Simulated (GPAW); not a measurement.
**STM contrast on Hf2NOS MXene monolayer**

Wanted: filled- and empty-state images of Hf2NOS MXene monolayer, with its work function.

Calculated with GPAW 26.7.0; GPAW, PAW setups; layer in a repeated cell with vacuum, relaxation of atoms and in-plane cell, in the first sound run; inputs show where later runs differ.

## Step 1: The structure

The cell holds 5 atoms: 1 S, 2 Hf, 1 N and 1 O. Cell: a = 3.217 Å, b = 3.217 Å, c = 23.637 Å, α = 90.0°, β = 90.0°, γ = 120.0°. Vacuum lies along c.

## Step 2: Relaxation

Forces are removed first; all later runs use this geometry.

Contents of run.py:

```python
import json
import numpy as np
from ase import Atoms
from ase.filters import FrechetCellFilter
from ase.optimize import BFGS
from gpaw import GPAW, PW

slab = Atoms(
    ['S', 'Hf', 'N', 'Hf', 'O'],
    positions=[
        [-0.00000, 1.85762, 9.00000],
        [1.60875, 0.92881, 10.85468],
        [0.00000, 0.00000, 12.12422],
        [-0.00000, 1.85762, 13.39376],
        [1.60875, 0.92881, 14.63653]],
    cell=[[3.2175, 0.0, 0.0], [-1.60875, 2.78644, 0.0], [0.0, 0.0, 23.6365]],
    pbc=[True, True, True])

slab.calc = GPAW(mode=PW(600), xc='PBE', kpts={'size': (12, 12, 1), 'gamma': True},
                 occupations={'name': 'fermi-dirac', 'width': 0.05}, nbands='160%',
                 convergence={'density': 1e-05}, maxiter=200,
                 symmetry={'tolerance': 1e-3}, txt='slab.txt')
result = {}
# The in-plane cell is free; stress needs a cell that repeats along all three vectors
path = []
opt = BFGS(FrechetCellFilter(slab, mask=[1, 1, 0, 0, 0, 1]), maxstep=0.2)
opt.attach(lambda: path.append((slab.get_potential_energy(), slab.positions.tolist(), slab.get_forces().tolist())))
result['relaxed'] = bool(opt.run(fmax=0.02, steps=45))
result['path'] = path
result['cell'] = slab.cell.tolist()
print('in-plane lattice', slab.cell.cellpar().round(4)[[0, 1, 5]])
energy = slab.get_potential_energy()
fermi = slab.calc.get_fermi_level()
v = slab.calc.get_electrostatic_potential().mean((0, 1)) - fermi
n = slab.calc.get_pseudo_density().mean((0, 1))
L = slab.cell[2, 2]
z = np.arange(len(v)) * L / len(v)
low, high = slab.positions[:, 2].min(), slab.positions[:, 2].max()
below, above = np.interp([low - 6.8, high + 6.8], z, v)
slopes = [np.interp(x, z, np.gradient(v, z)) for x in (low - 6.8, high + 6.8)]
eps = np.array([[slab.calc.get_eigenvalues(k, s) for k in range(len(slab.calc.get_ibz_k_points()))]
                for s in range(slab.calc.get_number_of_spins())]) - fermi
top, bottom = eps[eps < 0].max(), eps[eps > 0].min()
dipole = slab.get_dipole_moment()[2]
print(f'energy {energy:.4f} eV, Fermi level {fermi:.4f} eV, dipole {dipole:.5f} e A')
print(f'potential 6.8 A off the faces, from the Fermi level: lower {below:.4f} eV, upper {above:.4f} eV')
print(f'slope of the potential there: lower {slopes[0]:.5f}, upper {slopes[1]:.5f} eV/A')
print(f'nearest levels on the mesh: {top:.4f} and {bottom:.4f} eV')
print('magnetic moment', round(slab.get_magnetic_moment(), 3))
result.update(energy=energy, fermi=fermi, dipole=dipole, below=below, above=above, slopes=slopes, edges=[top, bottom],
              z=z.tolist(), v=v.tolist(), n=n.tolist(), positions=slab.positions.tolist(),
              forces=slab.get_forces(apply_constraint=False).tolist(), moments=slab.get_magnetic_moments().tolist())
json.dump(result, open('result.json', 'w'))
```

On the command line:

```
$ OMP_NUM_THREADS=1 OPENBLAS_NUM_THREADS=1 python run.py
```

What it wrote:

```text
Step          Energy          fmax
BFGS:    0      -41.700732        4.140639
BFGS:    1      -42.184077        2.084546
BFGS:    2      -42.431512        1.385160
BFGS:    3      -42.468416        0.636492
BFGS:    4      -42.507639        0.601684
BFGS:    5      -42.561574        0.557757
BFGS:    6      -42.594294        0.490715
BFGS:    7      -42.618514        0.409895
BFGS:    8      -42.625010        0.253104
BFGS:    9      -42.628556        0.113223
BFGS:   10      -42.629643        0.085834
BFGS:   11      -42.630450        0.045439
BFGS:   12      -42.630605        0.020117
BFGS:   13      -42.630523        0.015904
in-plane lattice [  3.2859   3.2859 120.    ]
energy -42.6224 eV, Fermi level -0.1306 eV, dipole 0.07046 e A
potential 6.8 A off the faces, from the Fermi level: lower 5.0710 eV, upper 4.7908 eV
slope of the potential there: lower 0.05772, upper 0.05813 eV/A
nearest levels on the mesh: -0.0188 and 0.0210 eV
magnetic moment 0.0
```

It took 12 min on 1 thread of INTEL XEON PLATINUM 8581C at 2.10GHz (Emerald Rapids), shared host; peak memory 0.51 GiB.

Numbers from this step:

| Property | Result |
| --- | --- |
| dipole along the normal | 0.07046 e·Å |
| levels nearest the Fermi level on the mesh | -0.01876, 0.02100 eV from the Fermi level |

The electrostatic potential energy of an electron (without an applied field's), less the Fermi level, planar mean oscillates, so the rows of the table below give means over windows of 0.5 Å about each position, cut where the curve ends. Its maxima inside the range that stand out by 2 % of the span (Å: eV): 9.89: -5.85, 11.73: -6.54, 12.61: -7.87. Its minima: 9.19: -17.3, 10.77: -22.1, 12.17: -12.5, 13.48: -22.9.

Table of electrostatic potential energy of an electron (without an applied field's), less the Fermi level, planar mean by z; means over each step:

| z (Å) | electrostatic potential energy of an electron (without an applied field's), less the Fermi level, planar mean (eV) |
| --- | --- |
| 0.0 | 4.94 |
| 0.5 | 4.96 |
| 1.0 | 4.99 |
| 1.5 | 5.02 |
| 2.0 | 5.05 |
| 2.5 | 5.08 |
| 3.0 | 5.11 |
| 3.5 | 5.13 |
| 4.0 | 5.16 |
| 4.5 | 5.19 |
| 5.0 | 5.22 |
| 5.5 | 5.25 |
| 6.0 | 5.28 |
| 6.5 | 5.30 |
| 7.0 | 5.29 |
| 7.5 | 5.14 |
| 8.0 | 4.24 |
| 8.5 | -0.0896 |
| 9.0 | -12.5 |
| 9.5 | -11.7 |
| 10.0 | -7.22 |
| 10.5 | -17.1 |
| 11.0 | -19.1 |
| 11.5 | -8.81 |
| 12.0 | -10.0 |
| 12.5 | -9.11 |
| 13.0 | -14.6 |
| 13.5 | -21.7 |
| 14.0 | -14.8 |
| 14.5 | -9.68 |
| 15.0 | 0.880 |
| 15.5 | 3.87 |
| 16.0 | 4.38 |
| 16.5 | 4.50 |
| 17.0 | 4.54 |
| 17.5 | 4.57 |
| 18.0 | 4.60 |
| 18.5 | 4.63 |
| 19.0 | 4.66 |
| 19.5 | 4.69 |
| 20.0 | 4.72 |
| 20.5 | 4.75 |
| 21.0 | 4.78 |
| 21.5 | 4.81 |
| 22.0 | 4.84 |
| 22.5 | 4.87 |
| 23.0 | 4.90 |
| 23.5 | 4.92 |

The pseudo valence density, planar mean oscillates, so the rows of the table below give means over windows of 1 Å about each position, cut where the curve ends. Its maxima inside the range that stand out by 2 % of the span (Å: e/Å³): 9.6: 0.477, 10.9: 1.10, 12.3: 0.647, 13.5: 1.15, 14.4: 0.884. Its minima: 10.0: 0.440, 11.6: 0.468, 12.8: 0.519, 14.0: 0.809.

The pseudo valence density, planar mean by z; means over each step:

| z (Å) | pseudo valence density, planar mean (e/Å³) |
| --- | --- |
| 5 | 6.5e-6 |
| 6 | 1.4e-4 |
| 7 | 0.00362 |
| 8 | 0.0848 |
| 9 | 0.378 |
| 10 | 0.521 |
| 11 | 0.843 |
| 12 | 0.581 |
| 13 | 0.755 |
| 14 | 0.900 |
| 15 | 0.308 |
| 16 | 0.0104 |
| 17 | 3.2e-4 |
| 18 | 1.2e-5 |

The relaxation lowered the energy of the cell by 0.930 eV (energies extrapolated to zero smearing; the optimiser's log prints free energies). The largest force left on a free atom is 0.016 eV/Å.

## Step 3: The slab's potential

With the geometry fixed, the planar mean of the potential gives the vacuum level on each side.

This step: GPAW, PAW setups; slab in vacuum (GPAW 26.7.0).

The cell differs from the one that the last finished run ended in (c 23.637 → 23.203 Å).

Contents of run.py:

```python
import json
import numpy as np
from ase import Atoms
from ase.dft.stm import STM
from gpaw import GPAW, PW

slab = Atoms(
    ['S', 'Hf', 'N', 'Hf', 'O'],
    positions=[
        [-0.00000, 1.89712, 9.00000],
        [1.64296, 0.94856, 10.60099],
        [0.00000, 0.00000, 11.96217],
        [-0.00000, 1.89712, 13.24666],
        [1.64296, 0.94856, 14.20283]],
    cell=[[3.28591, -0.0, 0.0], [-1.64296, 2.84569, 0.0], [0.0, 0.0, 23.2028]],
    pbc=[True, True, False])

slab.calc = GPAW(mode=PW(500), xc='PBE', kpts={'size': (12, 12, 1), 'gamma': True},
                 occupations={'name': 'fermi-dirac', 'width': 0.05}, nbands='160%',
                 convergence={'density': 1e-05}, maxiter=200,
                 poissonsolver={'dipolelayer': 'xy'},
                 symmetry={'tolerance': 1e-3}, txt='slab.txt')
result = {}
energy = slab.get_potential_energy()
fermi = slab.calc.get_fermi_level()
v = slab.calc.get_electrostatic_potential().mean((0, 1)) - fermi
n = slab.calc.get_pseudo_density().mean((0, 1))
L = slab.cell[2, 2]
z = np.arange(len(v)) * L / len(v)
low, high = slab.positions[:, 2].min(), slab.positions[:, 2].max()
below, above = np.interp([low - 6.8, high + 6.8], z, v)
slopes = [np.interp(x, z, np.gradient(v, z)) for x in (low - 6.8, high + 6.8)]
eps = np.array([[slab.calc.get_eigenvalues(k, s) for k in range(len(slab.calc.get_ibz_k_points()))]
                for s in range(slab.calc.get_number_of_spins())]) - fermi
top, bottom = eps[eps < 0].max(), eps[eps > 0].min()
dipole = slab.get_dipole_moment()[2]
print(f'energy {energy:.4f} eV, Fermi level {fermi:.4f} eV, dipole {dipole:.5f} e A')
print(f'potential 6.8 A off the faces, from the Fermi level: lower {below:.4f} eV, upper {above:.4f} eV')
print(f'slope of the potential there: lower {slopes[0]:.5f}, upper {slopes[1]:.5f} eV/A')
print(f'nearest levels on the mesh: {top:.4f} and {bottom:.4f} eV')
print('magnetic moment', round(slab.get_magnetic_moment(), 3))
result.update(energy=energy, fermi=fermi, dipole=dipole, below=below, above=above, slopes=slopes, edges=[top, bottom],
              z=z.tolist(), v=v.tolist(), n=n.tolist(), positions=slab.positions.tolist(),
              forces=slab.get_forces(apply_constraint=False).tolist(), moments=slab.get_magnetic_moments().tolist())

# Images need the states of the whole zone, up to time reversal
slab.calc = slab.calc.fixed_density(symmetry={'point_group': False}, txt='states.txt', nbands='220%',
                                    convergence={'bands': 'CBM+0.8'})
stm = STM(slab)
result['stm'] = []
for bias in [-0.5, 0.5]:
    height = high + 3.5
    current = stm.get_averaged_current(bias, height)
    x, y, h = stm.scan(bias, current)
    i, f = divmod(height / L * stm.ldos.shape[2], 1)
    I = abs((1 - f) * stm.ldos[:, :, int(i)] + f * stm.ldos[:, :, int(i) + 1])
    print(f'bias {bias} V: mean current at 3.5 A {current:.4e}, corrugation {np.ptp(h):.4f} A')
    result['stm'].append(dict(bias=bias, current=current, h=(h - high).tolist(), I=I.tolist()))
json.dump(result, open('result.json', 'w'))
```

What it wrote:

```text
energy -41.8508 eV, Fermi level -0.0294 eV, dipole 0.05092 e A
potential 6.8 A off the faces, from the Fermi level: lower 5.4139 eV, upper 4.4235 eV
slope of the potential there: lower -0.00002, upper 0.00022 eV/A
nearest levels on the mesh: -0.0219 and 0.0224 eV
magnetic moment 0.0
bias -0.5 V: mean current at 3.5 A 4.7080e-07, corrugation 0.1417 A
bias 0.5 V: mean current at 3.5 A 6.3599e-07, corrugation 0.1646 A
```

Run time: 3.7 min. Hardware: 1 thread; peak memory 0.76 GiB.

Numbers from this step:

- dipole along the normal: 0.05092 e·Å
- levels nearest the Fermi level on the mesh: -0.02190, 0.02235 eV from the Fermi level
- upper work function: 4.423 eV
- lower work function: 5.414 eV
- corrugation -0.5: 0.1417 Å
- corrugation 0.5: 0.1646 Å

The electrostatic potential energy of an electron (without an applied field's), less the Fermi level, planar mean oscillates, so the rows of the table below give means over windows of 1 Å about each position, cut where the curve ends. Its maxima inside the range that stand out by 2 % of the span (Å: eV): 9.7: -5.85, 11.5: -6.50, 12.4: -7.88. Its minima: 9.0: -17.3, 10.6: -22.1, 12.0: -12.5, 13.2: -22.9.

Electrostatic potential energy of an electron (without an applied field's), less the Fermi level, planar mean against z; means over each step:

| z (Å) | electrostatic potential energy of an electron (without an applied field's), less the Fermi level, planar mean (eV) |
| --- | --- |
| 0 | 5.23 |
| 1 | 5.41 |
| 2 | 5.41 |
| 3 | 5.41 |
| 4 | 5.41 |
| 5 | 5.41 |
| 6 | 5.41 |
| 7 | 5.30 |
| 8 | 2.57 |
| 9 | -12.0 |
| 10 | -11.4 |
| 11 | -14.8 |
| 12 | -9.48 |
| 13 | -17.6 |
| 14 | -13.1 |
| 15 | 1.94 |
| 16 | 4.34 |
| 17 | 4.42 |
| 18 | 4.42 |
| 19 | 4.42 |
| 20 | 4.42 |
| 21 | 4.42 |
| 22 | 4.42 |
| 23 | 4.51 |

The pseudo valence density, planar mean oscillates, so the rows of the table below give means over windows of 1 Å about each position, cut where the curve ends. Its maxima inside the range that stand out by 2 % of the span (Å: e/Å³): 9.3: 0.475, 10.6: 1.11, 12.0: 0.646, 13.3: 1.13, 14.1: 0.883. Its minima: 9.7: 0.443, 11.4: 0.472, 12.6: 0.516, 13.7: 0.820.

Table of pseudo valence density, planar mean by z; means over each step:

| z (Å) | pseudo valence density, planar mean (e/Å³) |
| --- | --- |
| 5 | 1.2e-5 |
| 6 | 2.7e-4 |
| 7 | 0.00696 |
| 8 | 0.137 |
| 9 | 0.415 |
| 10 | 0.619 |
| 11 | 0.751 |
| 12 | 0.591 |
| 13 | 0.856 |
| 14 | 0.828 |
| 15 | 0.176 |
| 16 | 0.00514 |
| 17 | 1.8e-4 |
| 18 | 7.8e-6 |

Tip height over the top atom over a1 and a2. Sample bias -0.5 V, constant current at the mean current 3.5 Å over the top atom.

Values in Å, 12 rows by 16 columns, each cell a mean:
```
3.45 3.48 3.49 3.48 3.48 3.47 3.50 3.52 3.52 3.49 3.47 3.48 3.49 3.49 3.47 3.45
3.49 3.49 3.48 3.48 3.49 3.48 3.49 3.49 3.49 3.49 3.49 3.48 3.48 3.49 3.48 3.47
3.50 3.48 3.48 3.50 3.49 3.46 3.45 3.46 3.49 3.50 3.48 3.48 3.50 3.52 3.52 3.52
3.49 3.47 3.48 3.48 3.45 3.44 3.43 3.46 3.48 3.48 3.48 3.50 3.53 3.54 3.54 3.53
3.52 3.51 3.50 3.47 3.45 3.44 3.46 3.49 3.51 3.51 3.52 3.52 3.52 3.52 3.52 3.52
3.54 3.53 3.50 3.48 3.48 3.48 3.49 3.52 3.54 3.54 3.53 3.52 3.53 3.52 3.52 3.54
3.52 3.49 3.49 3.50 3.49 3.48 3.50 3.53 3.54 3.53 3.53 3.55 3.54 3.53 3.53 3.54
3.50 3.47 3.48 3.48 3.48 3.48 3.51 3.52 3.52 3.54 3.56 3.57 3.55 3.52 3.52 3.52
3.50 3.48 3.48 3.49 3.50 3.52 3.53 3.52 3.53 3.55 3.55 3.55 3.53 3.52 3.53 3.52
3.50 3.49 3.49 3.50 3.53 3.54 3.53 3.52 3.52 3.52 3.52 3.52 3.52 3.54 3.54 3.52
3.46 3.46 3.47 3.49 3.53 3.53 3.52 3.52 3.54 3.54 3.53 3.52 3.53 3.53 3.51 3.47
3.43 3.44 3.47 3.50 3.51 3.51 3.51 3.53 3.54 3.53 3.51 3.51 3.51 3.51 3.48 3.45
```
Columns: a1 from 0 to 0.944; rows upwards: a2 from 0 to 0.944.

Local density of states summed over the bias window over a1 and a2. Sample bias -0.5 V, constant height 3.5 Å over the top atom.

Ten even steps from '0' (3.97 × 1e-7 arbitrary) to '9' (5.46 × 1e-7 arbitrary):
```
024433356653334420
243223356533223421
442244333344224433
532453111354235656
533431001343356776
433310001333467776
555310013555566665
666311136666556556
765333356786577568
653454356875787578
533443356656996566
432223455579997555
532235665789987566
543456766776776676
444467765555556776
222357765676567753
001366656886566631
002455456765455420
```
Columns: a1 from 0 to 0.944; rows upwards: a2 from 0 to 0.944.

Tip height over the top atom over a1 and a2. Sample bias 0.5 V, constant current at the mean current 3.5 Å over the top atom.

Ten even steps from '_' (3.39 Å) to '@' (3.55 Å):
```
..--++++++**##%%@@@@%%##**++++++--..
==++++==++##%%%%%%%%%%##++==++++==::
++++==++##@@%%####%%@@##++==++++====
**++++##@@%%##**##%%@@##++++**++==++
##**##@@%%##%%%%##%%@@##**##********
####%%%%##%%@@%%##%%%%########%%####
**%%%%##**%%%%**##%%%%******%%%%****
%%@@%%##########%%@@%%**++**##**++**
@@@@%%%%%%%%%%%%@@@@%%**++####++**%%
%%%%%%@@@@@@%%%%%%%%%%**##%%##**%%%%
**############********##%%%%##******
##**++++++**##**++++##%%%%%%##++++**
##++====++####****##%%%%%%%%##****##
**++++++****##%%##############%%##**
++++++++++**%%%%**++****++**%%%%**++
==--======**##**++**%%**++**##**====
....::==++**##****%%%%****##**++==::
__..==++**####**%%@@%%**####**++==..
```
Columns: a1 from 0 to 0.944; rows upwards: a2 from 0 to 0.944.

Local density of states summed over the bias window over a1 and a2. Sample bias 0.5 V, constant height 3.5 Å over the top atom.

Ten even steps from '0' (4.86 × 1e-7 arbitrary) to '9' (7.21 × 1e-7 arbitrary):
```
134456678876654431
344347778777434432
443479766797434444
554798666897455545
667987777897666666
667767876776667776
677667766776567765
788667668876567656
987788778986566568
777999777876676678
667777666666776666
664446655567776555
653356666677776666
544456777666667776
444456776566567765
333446765676567644
112456656886566542
013456667976665431
```
Columns: a1 from 0 to 0.944; rows upwards: a2 from 0 to 0.944.

Force by atom:

| atom | x (eV/Å) | y (eV/Å) | z (eV/Å) | size |
| --- | --- | --- | --- | --- |
| S1 | 0.0000 | 0.0000 | -0.0042 | 0.0042 |
| Hf2 | 0.0000 | 0.0000 | -0.0246 | 0.0246 |
| N3 | 0.0000 | 0.0000 | 0.0112 | 0.0112 |
| Hf4 | 0.0000 | 0.0000 | -0.0262 | 0.0262 |
| O5 | 0.0000 | 0.0000 | 0.0865 | 0.0865 |

The potential is flat to 2.2e-4 eV/Å where it is read, so the vacuum is wide enough.

## Step 4: A changed run

One more run, with changed settings.

run.py: that of step 3 with these lines changed.

```diff
@@ -3,4 +3,4 @@
 from ase import Atoms
-from ase.dft.stm import STM
 from gpaw import GPAW, PW
+from gpaw.external import ConstantElectricField
 
@@ -15,3 +15,3 @@
     cell=[[3.28591, -0.0, 0.0], [-1.64296, 2.84569, 0.0], [0.0, 0.0, 23.2028]],
-    pbc=[True, True, False])
+    pbc=[True, True, True])
 
@@ -19,4 +19,4 @@
                  occupations={'name': 'fermi-dirac', 'width': 0.05}, nbands='160%',
-                 convergence={'density': 1e-05}, maxiter=200,
-                 poissonsolver={'dipolelayer': 'xy'},
+                 convergence={'density': 1e-05}, maxiter=75,
+                 external=ConstantElectricField(0.1, [0, 0, 1]),
                  symmetry={'tolerance': 1e-3}, txt='slab.txt')
@@ -44,16 +44,2 @@
               forces=slab.get_forces(apply_constraint=False).tolist(), moments=slab.get_magnetic_moments().tolist())
-
-# Images need the states of the whole zone, up to time reversal
-slab.calc = slab.calc.fixed_density(symmetry={'point_group': False}, txt='states.txt', nbands='220%',
-                                    convergence={'bands': 'CBM+0.8'})
-stm = STM(slab)
-result['stm'] = []
-for bias in [-0.5, 0.5]:
-    height = high + 3.5
-    current = stm.get_averaged_current(bias, height)
-    x, y, h = stm.scan(bias, current)
-    i, f = divmod(height / L * stm.ldos.shape[2], 1)
-    I = abs((1 - f) * stm.ldos[:, :, int(i)] + f * stm.ldos[:, :, int(i) + 1])
-    print(f'bias {bias} V: mean current at 3.5 A {current:.4e}, corrugation {np.ptp(h):.4f} A')
-    result['stm'].append(dict(bias=bias, current=current, h=(h - high).tolist(), I=I.tolist()))
 json.dump(result, open('result.json', 'w'))
```

What it wrote:

```text
energy -41.8618 eV, Fermi level -0.0618 eV, dipole 0.11889 e A
potential 6.8 A off the faces, from the Fermi level: lower 5.1825 eV, upper 4.7458 eV
slope of the potential there: lower 0.09913, upper 0.09938 eV/A
nearest levels on the mesh: -0.0225 and 0.0228 eV
magnetic moment 0.0
```

Elapsed: 2.9 min, on 1 thread; peak memory 0.62 GiB.

The run finished. A setting was moved off its sound value on purpose, so it serves as a test and not as the result.

The fault put into the input: a field without a dipole layer in a repeating cell (field = 0.1, dipole = false and pbc_z = true).

The two runs compared:

| quantity | this run | sound run | difference |
| --- | --- | --- | --- |
| dipole along the normal (e·Å) | 0.11889 | 0.050922 | 0.0680 |

One result that differs is the dipole along the normal, 0.119 e·Å against 0.0509 e·Å.

## Step 5: Outcome

```json
{
  "work function, upper and lower face": "4.423 and 5.414 eV",
  "dipole along the normal": "0.0509 e Å",
  "corrugation at -0.5 V": "0.142 Å as printed, 0.090 Å or less without short-wave noise",
  "corrugation at 0.5 V": "0.165 Å as printed, 0.089 Å or less without short-wave noise"
}
```

What this shows: At -0.5 V and 0.5 V GPAW's map carries short-wave noise, which can't be real at this height: without waves under 1.5 Å it spans 0.090 Å against 0.14 Å printed and 0.089 Å against 0.16 Å printed. The reading below uses the filtered value, which may still be too high. The tip height varies by 0.089 to 0.090 Å over the cell, much the same at every bias tried. Negative sample bias images filled states, positive bias empty ones. The two faces differ by 0.99 eV, the step that the slab's dipole makes (e p/(ε0 A) gives 0.99 eV), so the dipole layer is needed. The images are of Tersoff-Hamann type: an s-wave tip, no tip-sample forces, heights closer than in a microscope. The relaxation of atoms and cell ran in a fully periodic cell without the dipole layer, so the atoms of this polar layer felt a small spurious field. The cell holds an odd number of electrons, so without spin polarisation it must come out metallic and without a moment, whatever its true state. The layer's cell and atoms come from the relaxation; spin-orbit coupling and temperature are left out.

[Logs are printed without paths, hosts, clocks, repeated set-up lines and the standing remarks that a program may print on its own settings, such as how far it seeks lower states.]

[Hosts, paths, dates, database ids (printed as entryN), source tags and the programs' standing remarks are cut or masked in the printed files.]
